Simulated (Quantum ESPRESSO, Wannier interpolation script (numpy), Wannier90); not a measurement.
# honeycomb Sb sheet capped with H on both sides: intrinsic spin Hall effect, part 2 of 3

How well does honeycomb Sb sheet capped with H on both sides turn a charge current into a spin current?

Quantum ESPRESSO and Wannier90; PBE, plane waves, spinors with spin–orbit coupling; Wannier interpolation.

So far. Step 3 (Relaxation): Over 8 geometries the lattice constant goes from 5.199 to 5.221 Å and the thickness between the outer atoms from 3.36 to 3.37 Å; the total force ends at 0.0067 eV/Å. Step 4 (SCF on spinors): The run, held to time reversal, converged; its Fermi energy lies at -1.44 eV on this program's zero.

**8. A variant**

Level of this step: PBE plane-wave DFT on spinors with spin-orbit coupling, PseudoDojo norm-conserving fully relativistic potentials; Wannier functions (Wannier90).

This run tests a mistake that is easy to make.

Contents of w.win:

```
num_wann = 20
num_bands = 68
exclude_bands = 1-20
dis_win_max = -0.49
dis_froz_max = -1.49
dis_num_iter = 100
dis_conv_tol = 1e-7
dis_mix_ratio = 0.8
num_iter = 0
conv_tol = 1e-6
conv_window = 4
num_print_cycles = 50
guiding_centres = true
spinors = true
spn_formatted = true
write_u_matrices = true
begin projections
f=0.333333,0.666667,0.497496:s;p
f=0.666667,0.333333,0.502504:s;p
f=0.333333,0.666667,0.601765:s
f=0.666667,0.333333,0.398235:s
end projections
begin unit_cell_cart
ang
 5.22112633 0.00000000 0.00000000
 -2.61056316 4.52162803 0.00000000
 0.00000000 0.00000000 16.55000000
end unit_cell_cart
begin atoms_frac
Sb 0.33333333 0.66666667 0.49749575
Sb 0.66666667 0.33333333 0.50250425
H 0.33333333 0.66666667 0.60176483
H 0.66666667 0.33333333 0.39823517
end atoms_frac
mp_grid = 3 3 1
begin kpoints
 0.0000000000 0.0000000000 0.0000000000
 0.0000000000 0.3333333333 0.0000000000
 0.0000000000 0.6666666667 0.0000000000
 ... (the rest of the uniform mesh)
end kpoints
```

Command:

```console
$ OMP_NUM_THREADS=1 wannier90.x w > wannier90_bad.out
```

The log of the run:

```text
[excerpt: banners, tables of k-points and intermediate centres left out]
                                    SYSTEM
                                    ------
                              Lattice Vectors (Ang)
                    a_1     5.221126   0.000000   0.000000
                    a_2    -2.610563   4.521628   0.000000
                    a_3     0.000000   0.000000  16.550000
                   Unit Cell Volume:     390.71225  (Ang^3)
                        Reciprocal-Space Vectors (Ang^-1)
                    b_1     1.203416   0.694792  -0.000000
                    b_2     0.000000   1.389585   0.000000
                    b_3     0.000000  -0.000000   0.379649
 *----------------------------------------------------------------------------*
 |   Site       Fractional Coordinate          Cartesian Coordinate (Ang)     |
 +----------------------------------------------------------------------------+
 | sb   1   0.33333   0.66667   0.49750   |   -0.00000   3.01442   8.23355    |
 | sb   2   0.66667   0.33333   0.50250   |    2.61056   1.50721   8.31645    |
 | h    1   0.33333   0.66667   0.60176   |   -0.00000   3.01442   9.95921    |
 | h    2   0.66667   0.33333   0.39824   |    2.61056   1.50721   6.59079    |
 *----------------------------------------------------------------------------*
[... cut ...]
 +----------------------------------------------------------------------------+
 |                    Distance to Nearest-Neighbour Shells                    |
 |                    ------------------------------------                    |
 |          Shell             Distance (Ang^-1)          Multiplicity         |
 |          -----             -----------------          ------------         |
 +----------------------------------------------------------------------------+
 | The b-vectors are chosen automatically                                     |
 | The following shells are used:                       1,  2                 |
 +----------------------------------------------------------------------------+
 |                        Shell   # Nearest-Neighbours                        |
 |                        -----   --------------------                        |
 |                          1               2                                 |
 |                          2               6                                 |
 +----------------------------------------------------------------------------+
 | Completeness relation is fully satisfied [Eq. (B1), PRB 56, 12847 (1997)]  |
 +----------------------------------------------------------------------------+
 |                  b_k Vectors (Ang^-1) and Weights (Ang^2)                  |
 |                  ----------------------------------------                  |
 |            No.         b_k(x)      b_k(y)      b_k(z)        w_b           |
 |            ---        --------------------------------     --------        |
 +----------------------------------------------------------------------------+
 |                           b_k Directions (Ang^-1)                          |
 |                           -----------------------                          |
 |            No.           x           y           z                         |
 |            ---        --------------------------------                     |
 +----------------------------------------------------------------------------+
 Starting a new Wannier90 calculation ...
 Reading overlaps from w.mmn
 Reading projections from w.amn
 *------------------------------- DISENTANGLE --------------------------------*
 +----------------------------------------------------------------------------+
 |                              Energy  Windows                               |
 |                              ---------------                               |
 |                   Outer:  -12.94727  to   -0.49000  (eV)                   |
 |                   Inner:  -12.94727  to   -1.49000  (eV)                   |
 +----------------------------------------------------------------------------+
 Error at k-point    1 ndimwin 14 num_wann 20
 Exiting.......
 dis_windows: Energy window contains fewer states than number of target WFs
 (rank: 0)
```

The input was rejected at the start.

The program's message: “dis_windows: Energy window contains fewer states than number of target WFs”

The fault put into the input: an outer window too narrow for the functions.

The subspace is picked from the outer window, which must hold at least as many states as functions at every k-point. Its top has to go up.

**9. Wannier90**

The subspace is chosen for smoothness across the zone with the frozen states kept; with no localisation steps the functions are the projections of the trial orbitals on that subspace.

w.win, as its differences from that of step 8:

```diff
@@ -3,4 +3,4 @@
 exclude_bands = 1-20
-dis_win_max = -0.49
-dis_froz_max = -1.49
+dis_win_max = 9.37
+dis_froz_max = 1.87
 dis_num_iter = 100
```

Command:

```console
$ OMP_NUM_THREADS=1 mpirun -n 4 wannier90.x w > wannier90.out
```

The log of the run:

```text
[excerpt: banners, tables of k-points and intermediate centres left out]
                                    SYSTEM
                                    ------
                              Lattice Vectors (Ang)
                    a_1     5.221126   0.000000   0.000000
                    a_2    -2.610563   4.521628   0.000000
                    a_3     0.000000   0.000000  16.550000
                   Unit Cell Volume:     390.71225  (Ang^3)
                        Reciprocal-Space Vectors (Ang^-1)
                    b_1     1.203416   0.694792  -0.000000
                    b_2     0.000000   1.389585   0.000000
                    b_3     0.000000  -0.000000   0.379649
 *----------------------------------------------------------------------------*
 |   Site       Fractional Coordinate          Cartesian Coordinate (Ang)     |
 +----------------------------------------------------------------------------+
 | sb   1   0.33333   0.66667   0.49750   |   -0.00000   3.01442   8.23355    |
 | sb   2   0.66667   0.33333   0.50250   |    2.61056   1.50721   8.31645    |
 | h    1   0.33333   0.66667   0.60176   |   -0.00000   3.01442   9.95921    |
 | h    2   0.66667   0.33333   0.39824   |    2.61056   1.50721   6.59079    |
 *----------------------------------------------------------------------------*
                                ------------
                                K-POINT GRID
                                ------------
             Grid size =  3 x  3 x  1      Total points =    9
 *---------------------------------- MAIN ------------------------------------*
 |  Number of Wannier Functions               :                20             |
[... cut ...]
[... further iterations ...]
             <<<      Delta < 1.000E-07  over  3 iterations     >>>
             <<< Disentanglement convergence criteria satisfied >>>
        Final Omega_I    36.36424565 (Ang^2)
 +----------------------------------------------------------------------------+
 Writing checkpoint file w.chk... done
 *------------------------------- WANNIERISE ---------------------------------*
[... further iterations ...]
 | Iter  Delta Spread     RMS Gradient      Spread (Ang^2)            |<-- CONV
 +--------------------------------------------------------------------+<-- CONV
 Initial State
      0     0.490E+02     0.0000000000       48.9640599758             <-- CONV
 Final State
  WF centre and spread    1  ( -0.000023,  3.014432,  8.251817 )     1.67536297
  WF centre and spread    2  ( -0.000023,  3.014432,  8.251817 )     1.67536297
  WF centre and spread    3  ( -0.000001,  3.014419,  7.671656 )     3.29321353
  WF centre and spread    4  ( -0.000001,  3.014419,  7.671656 )     3.29321353
  WF centre and spread    5  (  0.000025,  3.148964,  8.247166 )     2.69945426
  WF centre and spread    6  (  0.000025,  3.148964,  8.247166 )     2.69945426
  WF centre and spread    7  ( -0.000000,  2.872923,  8.247167 )     2.69990905
  WF centre and spread    8  ( -0.000000,  2.872923,  8.247167 )     2.69990905
  WF centre and spread    9  (  2.610586,  1.507196,  8.298183 )     1.67536301
  WF centre and spread   10  (  2.610586,  1.507196,  8.298183 )     1.67536300
  WF centre and spread   11  (  2.610564,  1.507209,  8.878344 )     3.29321356
  WF centre and spread   12  (  2.610564,  1.507209,  8.878344 )     3.29321356
  WF centre and spread   13  (  2.610538,  1.372664,  8.302834 )     2.69945429
  WF centre and spread   14  (  2.610538,  1.372664,  8.302834 )     2.69945429
  WF centre and spread   15  (  2.610564,  1.648705,  8.302833 )     2.69990908
  WF centre and spread   16  (  2.610564,  1.648705,  8.302833 )     2.69990908
  WF centre and spread   17  ( -0.000002,  3.014420,  9.966361 )     1.87307510
  WF centre and spread   18  ( -0.000002,  3.014420,  9.966361 )     1.87307510
  WF centre and spread   19  (  2.610565,  1.507208,  6.583639 )     1.87307514
  WF centre and spread   20  (  2.610565,  1.507208,  6.583639 )     1.87307514
  Sum of centres and spreads ( 26.105632, 45.216280,165.500000 )    48.96405994
         Spreads (Ang^2)       Omega I      =    36.364245651
        ================       Omega D      =     0.152371702
                               Omega OD     =    12.447442623
    Final Spread (Ang^2)       Omega Total  =    48.964059976
 Writing checkpoint file w.chk... done
 *---------------------------------------------------------------------------*
 |                               PLOTTING                                    |
 *---------------------------------------------------------------------------*
 All done: wannier90 exiting
```

This step gave:

```
gauge-invariant spread : 36.36 Å²
diagonal spread        : 0.1524 Å²
off-diagonal spread    : 12.45 Å²
total spread           : 48.96 Å²
```

(Part 2 of 3 ends here.)

[Logs and program files are shortened in this print: banners, set-up blocks, solver, clock and traceback lines can be left out without a mark of their own.]

[Logs are printed without paths, hosts, clocks, repeated set-up lines and the standing remarks that a program may print on its own settings, such as how far it seeks lower states.]

[Hosts, paths, dates, database ids (printed as entryN), source tags and the programs' standing remarks are cut or masked in the printed files.]

[Where a cell is said to come from a database of computed structures, the database is the Materials Project.]

[Lattice constants of own cells that a recipe calls measured were typed without a cited source.]

[This study's Quantum ESPRESSO runs used version 7.5.]
